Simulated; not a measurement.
# PtSe2/PtSe2 (1T bilayer): band gap by G0W0 on PBE

How far does one-shot GW move the PBE gap of PtSe2/PtSe2 (1T bilayer)?

Calculated with an electronic-structure code; PBE, then G0W0 on it, plane waves, PAW.

This is a report of a sequence of runs, with most program output left out.

## (1) Set-up

The cell holds 6 atoms: 2 Pt and 4 Se. Cell: a = 3.750 Å, b = 3.750 Å, c = 43.900 Å, α = 90.0°, β = 90.0°, γ = 120.0°. It derives from Pt1Se2. Regions: layer 1 (PtSe2), 3 atoms (1 Pt and 2 Se); layer 2 (PtSe2), 3 atoms (1 Pt and 2 Se). Vacuum lies along c.

As a file:

```cif
data_structure
_symmetry_space_group_name_H-M 'P 1'
_symmetry_Int_Tables_number 1
_cell_length_a 3.7500
_cell_length_b 3.7500
_cell_length_c 43.9000
_cell_angle_alpha 90.000
_cell_angle_beta 90.000
_cell_angle_gamma 120.000
_cell_volume 534.64
loop_
_atom_site_label
_atom_site_type_symbol
_atom_site_fract_x
_atom_site_fract_y
_atom_site_fract_z
_atom_site_occupancy
Pt1 Pt 0.00000 0.00000 0.43485 1
Se2 Se 0.33333 0.66667 0.46469 1
Se3 Se 0.66667 0.33333 0.40501 1
Pt4 Pt 0.33333 0.66667 0.56515 1
Se5 Se 0.00000 0.00000 0.59499 1
Se6 Se 0.66667 0.33333 0.53531 1
```

The start is a generated structure, not a measured one. At the settings of the band run the largest force is still 0.11 eV/Å. Spin-orbit coupling is left out unless a step names it. The Coulomb interaction is cut off across the vacuum.

## (2) Relaxing the structure

A relaxation at this level of theory: leftover forces would pass straight into the levels.

This step: DFT, PBE-D3(BJ), plane waves, PAW; PAW set soft_1.

File input.yaml:

```yaml
crystal:
  lattice:
    - [3.75, 0.0, 0.0]
    - [-1.875, 3.2475952642, 0.0]
    - [0.0, 0.0, 43.9]
  atoms:
    - { symbol: Pt, position: [0.0, 0.0, 0.4348519362] }
    - { symbol: Se, position: [0.3333333333, 0.6666666667, 0.4646924829] }
    - { symbol: Se, position: [0.6666666667, 0.3333333333, 0.4050113895] }
    - { symbol: Pt, position: [0.3333333333, 0.6666666667, 0.5651480638] }
    - { symbol: Se, position: [0.0, 0.0, 0.5949886105] }
    - { symbol: Se, position: [0.6666666667, 0.3333333333, 0.5353075171] }
  periodic: [true, true, false]
kpoints:
  mp_grid: { grid: [6, 6, 1] }
hamiltonian:
  xc: pbe
  dispersion: d3bj
  pseudopotentials: { kind: paw, paw: { folder: soft_1 } }
scf:
  occupations: { method: fermi_dirac, width: 0.02 }
relax:
  f_tol: 0.01
  max_steps: 100
  cell: {}
output:
  write_density: true
  write_potential: true
  elf: true
  volumetric_format: npy
```

On the command line:

```
$ dft run input.yaml --threads 3 --pin off --max-ram 92160MiB --backend cuda --events-out ev --progress --plain --runs-dir out --devices 1 --max-vram 13GiB
```

Run time: 21 s. Hardware: 1 × NVIDIA H100 80GB HBM3 (shared by 6 runs) with 3 threads of AMD EPYC 7R13 (Zen 3), shared host; peak memory 1.1 GiB; 37 s of CPU time.

The steps of the relaxation:

```csv
step,energy less that of the first step (eV),largest force component (eV/Å),volume (Å³)
1,0.0000,0.1197,534.64
2,-0.0614,0.0601,520.57
3,-0.0573,0.1714,527.47
4,-0.0641,0.2207,525.49
5,-0.0682,0.0103,527.09
6,-0.0684,0.0018,526.58
7*,-0.0679,0.0019,526.58
```

Relaxation steps marked * repeat the geometry before them on a plane-wave basis chosen anew for their cell, so energy and pressure can jump there. Relaxation step 3 was tried and not accepted.

Forces are held to the 6 operations that the run works with; a distortion that breaks them can't arise in this run.

```csv
cell as run,before,after,change
a (Å),3.750,3.722,-0.8 %
b (Å),3.750,3.722,-0.8 %
```

The atoms that moved most (Å, along periodic axes as changes of fractional coordinates times the final cell, across vacuum about the mean position):

```csv
atom,dx,dy,dz,length
Pt1,0.000,0.000,0.243,0.243
Se6,0.000,0.000,-0.241,0.241
Pt4,0.000,0.000,-0.240,0.240
Se2,0.000,0.000,0.236,0.236
Se3,0.000,0.000,0.232,0.232
Se5,0.000,0.000,-0.229,0.229
```

Final coordinates:

```xyz
6
Lattice="3.7217 0.0000 0.0000 -1.8608 3.2231 0.0000 0.0000 0.0000 43.9000" Properties=species:S:1:pos:R:3
Pt    0.0000    0.0000   19.3331
Se    0.0000    2.1487   20.6361
Se    1.8608    1.0744   18.0117
Pt    0.0000    2.1487   24.5698
Se    0.0000    0.0000   25.8906
Se    1.8608    1.0744   23.2587
```

## (3) The PBE band structure

Levels along a band path, at the cheap level, show where the edges lie and whether the meshes to come will hold them.

This step: DFT, PBE, plane waves, PAW; PAW set soft_1.

The cell differs from the one that the last finished run ended in (c 43.900 → 39.000 Å).

File input.yaml:

```yaml
crystal:
  lattice:
    - [3.7216582853, 0.0, 0.0]
    - [-1.8608291427, 3.2230506193, 0.0]
    - [0.0, 0.0, 39.0]
  atoms:
    - { symbol: Pt, position: [0.0, 0.0, 0.4328692957] }
    - { symbol: Se, position: [0.3333333333, 0.6666666667, 0.4662805225] }
    - { symbol: Se, position: [0.6666666667, 0.3333333333, 0.3989890657] }
    - { symbol: Pt, position: [0.3333333333, 0.6666666667, 0.5671446757] }
    - { symbol: Se, position: [0.0, 0.0, 0.6010109343] }
    - { symbol: Se, position: [0.6666666667, 0.3333333333, 0.5335265406] }
  periodic: [true, true, false]
kpoints:
  mp_grid: { grid: [6, 6, 1] }
  band_path:
    path:
      - [0, 0, 0]
      - [0.5, 0, 0]
      - [0.3333333333333, 0.3333333333333, 0]
      - [0, 0, 0]
    npoints: 10
hamiltonian:
  xc: pbe
  pseudopotentials: { kind: paw, paw: { folder: soft_1 } }
scf:
  occupations: { method: fermi_dirac, width: 0.02 }
  n_extra_bands: 6
output:
  eigenvalues: true
  forces: true
  stress: true
  write_density: true
  write_potential: true
  elf: true
  volumetric_format: npy
```

Wall time 12 s (1 × NVIDIA H100 80GB HBM3 (shared by 6 runs) with 3 threads); peak memory 1.1 GiB.

This step gave:

| Property | Result |
| --- | --- |
| filled bands | 50 |
| gap | 0.4395 eV |
| valence top at | k = (0.067, 0.067, 0.000) |
| conduction bottom at | k = (0.250, 0.000, 0.000) |
| least direct gap | 1.076 eV |
| cell height | 39.00 Å |
| thickness between outer atoms | 7.879 Å |
| ionisation potential (top face) | 4.900 eV |
| electron affinity (top face) | 4.461 eV |

The gap is indirect, with the least direct gap 0.64 eV higher.

The electronic bands at the labelled points (eV, zero at the top of the highest nominally filled band):

```csv
point,band 47,band 48,band 49,band 50,band 51,band 52,band 53,band 54
Γ,-0.95,-0.70,-0.70,-0.33,2.01,2.01,2.31,2.31
halfway,-1.30,-1.09,-1.02,-0.72,0.44,1.34,1.54,1.99
M,-2.65,-2.46,-2.37,-1.96,1.51,1.62,1.75,2.20
halfway,-2.09,-1.98,-1.75,-1.60,0.93,1.13,1.53,1.78
K,-1.97,-1.76,-1.59,-1.58,0.65,0.95,1.06,1.60
halfway,-1.56,-1.31,-0.92,-0.65,0.75,0.92,1.18,1.75
Γ,-0.95,-0.70,-0.70,-0.33,2.01,2.01,2.31,2.31
```

ELF in the ca plane at fractional y = 0.000, with atoms of Pt and Se within 0.2 Å of it. It is the smooth field of the valence electrons, not physical close to the nuclei.

Values, 6 rows by 16 columns, each cell a mean:
```
0.00 0.00 0.00 0.00 0.00 0.01 0.05 0.26 0.54 0.43 0.15 0.02 0.05 0.11 0.56 0.54
0.00 0.00 0.00 0.00 0.00 0.06 0.28 0.42 0.33 0.35 0.34 0.10 0.36 0.27 0.44 0.67
0.00 0.00 0.00 0.00 0.01 0.18 0.59 0.61 0.26 0.43 0.57 0.22 0.65 0.42 0.29 0.20
0.00 0.00 0.00 0.00 0.01 0.14 0.53 0.58 0.27 0.42 0.53 0.19 0.60 0.39 0.30 0.33
0.00 0.00 0.00 0.00 0.00 0.03 0.17 0.33 0.39 0.34 0.25 0.06 0.23 0.20 0.52 0.73
0.00 0.00 0.00 0.00 0.00 0.00 0.04 0.28 0.58 0.49 0.14 0.01 0.02 0.09 0.53 0.41
```
Columns run along c (16.0 Å, from fractional 0.21 to 0.62 of the cell), rows up along a (3.7 Å). Atoms in or near the plane, at fractional coordinates: Pt at (0.43, 0.00), Se at (0.60, 0.00).

Valence density in the ca plane at fractional y = 0.000, with atoms of Pt and Se within 0.2 Å of it. It is the smooth field of the valence electrons, not physical close to the nuclei.

Ten steps, logarithmic in the rise over the least value, from '0' (0 e/Å³) to '9' (42 e/Å³), each cell a mean:
```
00000000000000000000025665310000000000013785
00000000000000000000013453210000000000012332
00000000000000000000111221110000000000111111
00000000000000000000111111111000001111111000
00000000000000000001111000111000011111111000
00000000000000000001111001111000011111111000
00000000000000000000111111110000000111111110
00000000000000000000012332110000000000011221
00000000000000000000024665210000000000012563
00000000000000000000125676310000000000014996
```
Columns run along c (16.0 Å, from fractional 0.21 to 0.62 of the cell), rows up along a (3.7 Å). Atoms in or near the plane, at fractional coordinates: Pt at (0.43, 0.00), Se at (0.60, 0.00).

## (4) G0W0 on the 6×6×1 mesh

G0W0 replaces the xc potential by the self-energy, built once from these orbitals. Only a window of levels is corrected, while the sums run over the empty bands that the input names. This step takes PAW set soft_1 files.

This step: G0W0 on PBE, plane waves, PAW; PAW set soft_1.

input.yaml, the sections that differ from step 3:

```yaml
kpoints:
  mp_grid: { grid: [6, 6, 1] }
scf:
  occupations: { method: fixed }
  convergence: { dr2_threshold: 1.0e-10 }
gw:
  n_empty_bands: 760
  ecut_chi: 80.0
  qp_bands: [v2, c2]
  qp_kpoints: band_edges
  screening: { model: contour_deformation }
# crystal, hamiltonian: as in step 3
# output: removed
```

It took 65 s on 1 × NVIDIA H100 80GB HBM3 (shared by 6 runs) with 3 threads; peak memory 2.8 GiB; 93 s of CPU time.

This step gave:

```yaml
bands_summed: 810
plane_waves_in_the_screening_matrix: 771
q_points_in_the_mesh: 36
g0w0_gap_on_the_mesh: 1.418 eV
k_of_the_valence_top: 0, 0.1667, 0
k_of_the_conduction_bottom: 0.3333, 0.3333, 0
starting_gap_on_the_mesh: 0.8585 eV
z_at_the_valence_top: 0.7197
z_at_the_conduction_bottom: 0.7182
least_direct_g0w0_gap_on_the_computed_points: 1.618 eV
```

The gap on the mesh goes from 0.86 eV to 1.42 eV, a correction of +0.56 eV. Between the two edge states, bare exchange in place of the xc potential would open the gap by 4.48 eV, and correlation takes back 3.92 eV. The start differs from the 0.44 eV found before because this mesh misses an edge.

Limits: finite bands, cutoff and mesh; coarse mesh for a sheet; no spin polarisation; d states lean on the start; no spin-orbit coupling. v1 is the top filled band, c1 the lowest empty one. Levels before and after the correction, in eV, zero at the valence-band top of each column:

```csv
,conduction bottom,valence top
Kohn-Sham,0.86,0.00
G0W0,1.42,0.00
```

```csv
,level,occupation,energy (eV)
Kohn-Sham,(0 0.167 0) v2,2,-0.536
Kohn-Sham,(0 0.167 0) v1,2,0.000
Kohn-Sham,(0 0.167 0) c1,0,1.112
Kohn-Sham,(0 0.167 0) c2,0,1.435
Kohn-Sham,(0.333 0.333 0) v2,2,-1.375
Kohn-Sham,(0.333 0.333 0) v1,2,-1.364
Kohn-Sham,(0.333 0.333 0) c1,0,0.859
Kohn-Sham,(0.333 0.333 0) c2,0,1.164
G0W0,(0 0.167 0) v2,2,-0.618
G0W0,(0 0.167 0) v1,2,0.000
G0W0,(0 0.167 0) c1,0,1.618
G0W0,(0 0.167 0) c2,0,1.953
G0W0,(0.333 0.333 0) v2,2,-1.447
G0W0,(0.333 0.333 0) v1,2,-1.440
G0W0,(0.333 0.333 0) c1,0,1.418
G0W0,(0.333 0.333 0) c2,0,1.705
```

The parts of the quasiparticle energy at the two band edges (eV; QP = start + Σx + Σc − Vxc):

```csv
run,edge,start,Σx,Σc,Vxc,Z,QP
G0W0,valence top,-5.16,-19.09,1.15,-17.76,0.72,-5.34
G0W0,conduction bottom,-4.30,-16.63,-2.77,-19.78,0.72,-3.92
```

## (5) What spin-orbit coupling does to the gap

The many-body steps leave out spin-orbit coupling, so its effect is taken from a two-component run, with twice the bands.

This step: DFT, PBE with spin-orbit coupling, plane waves, PAW; PAW set soft_1.

input.yaml: that of step 4 with these lines changed.

```diff
@@ -15,13 +15,27 @@
   mp_grid: { grid: [6, 6, 1] }
+  band_path:
+    path:
+      - [0.0, 0.0, 0.0]
+      - [0.5, 0.0, 0.0]
+      - [0.3333333333, 0.3333333333, 0.0]
+      - [0.0666666667, 0.0666666667, 0.0]
+      - [0.25, 0.0, 0.0]
+      - [0.2, 0.0, 0.0]
+    npoints: 1
 hamiltonian:
   xc: pbe
-  pseudopotentials: { kind: paw, paw: { folder: soft_1 } }
+  pseudopotentials: { kind: paw_fr, paw: { folder: soft_1 } }
 scf:
-  occupations: { method: fixed }
-  convergence: { dr2_threshold: 1.0e-10 }
-gw:
-  n_empty_bands: 760
-  ecut_chi: 80.0
-  qp_bands: [v2, c2]
-  qp_kpoints: band_edges
-  screening: { model: contour_deformation }
+  occupations: { method: fermi_dirac, width: 0.02 }
+  n_extra_bands: 12
+magnetization:
+  noncollinear: true
+  spin_orbit: true
+output:
+  eigenvalues: true
+  forces: true
+  stress: true
+  write_density: true
+  write_potential: true
+  elf: true
+  volumetric_format: npy
```

Run time: 14 s. Hardware: 1 × NVIDIA H100 80GB HBM3 (shared by 6 runs) with 3 threads; peak memory 1.5 GiB.

Numbers from this step:

```
gap                             : 0.3919 eV
valence top at                  : k = (0.067, 0.067, 0.000)
conduction bottom at            : k = (0.250, 0.000, 0.000)
least direct gap                : 0.9898 eV
cell height                     : 39.00 Å
thickness between outer atoms   : 7.879 Å
ionisation potential (top face) : 4.831 eV
electron affinity (top face)    : 4.439 eV
```

The gap stands −0.05 eV against PBE.

With spin-orbit coupling the PBE gap goes from 0.439 eV to 0.392 eV, a change of −0.048 eV, read at the same corners and edge points and on the mesh. Added to the G0W0 gap, 1.418 eV, it gives 1.371 eV.

## (6) Outcome

```yaml
pbe_gap: 0.44 eV, indirect
g0w0_gap_on_the_mesh: 1.42 eV, from k = (0.000, 0.167, 0.000) to k = (0.333, 0.333, 0.000)
with_the_spin_orbit_change: 1.37 eV
gw_settings: 6×6×1 mesh, 760 empty bands, screening to 80 eV, PAW set soft_1 files
known_limits: not at the basis limit; coarse mesh for a sheet; no spin polarisation; d states lean on the start
```

The starting gap on the GW mesh lies 0.42 eV above that of the first step, which used other files or more points, so the gap over the zone is lower by roughly that much. G0W0 changes the gap by +0.56 eV, from 0.86 eV to 1.42 eV on the mesh: the valence edge shifts by −0.18 eV and the conduction edge by +0.38 eV on the run's own scale; in a sheet such absolute shifts are far from their band limit. Z is 0.72 and 0.72 at the edges, as usual for well-defined quasiparticles. The GW step took 65 s, about 5.4 times the 12 s of the PBE step. The run is at finite bands, cutoff and mesh; with a second rung (360 bands and 44 eV gave 1.36 eV, 810 bands and 80 eV 1.42 eV), a line in one over the bands estimates the limit at 1.47 eV on this mesh. The mesh in the plane is coarse for a sheet; gap and any exciton binding can still move on denser ones. The runs have no spin polarisation. For a closed low-spin shell that is the natural state; where a d or f shell is open it is a constraint, and the gap is then not the crystal's own. With d states at the gap, one-shot GW leans hard on its start.

[Paths, hosts, dates, memory and timing lines, banners, echoed tables and standing remarks are left out of the program output.]

[Logs are printed without paths, hosts, clocks, repeated set-up lines and the standing remarks that a program may print on its own settings, such as how far it seeks lower states.]

[Runs of the session that timed out or met a known fault of the program may be left out.]

[Cells called generated may have been cut or substituted from an entry of the Crystallography Open Database or the Materials Project.]

[Hosts, paths, dates, database ids (printed as entryN), source tags and the programs' standing remarks are cut or masked in the printed files.]
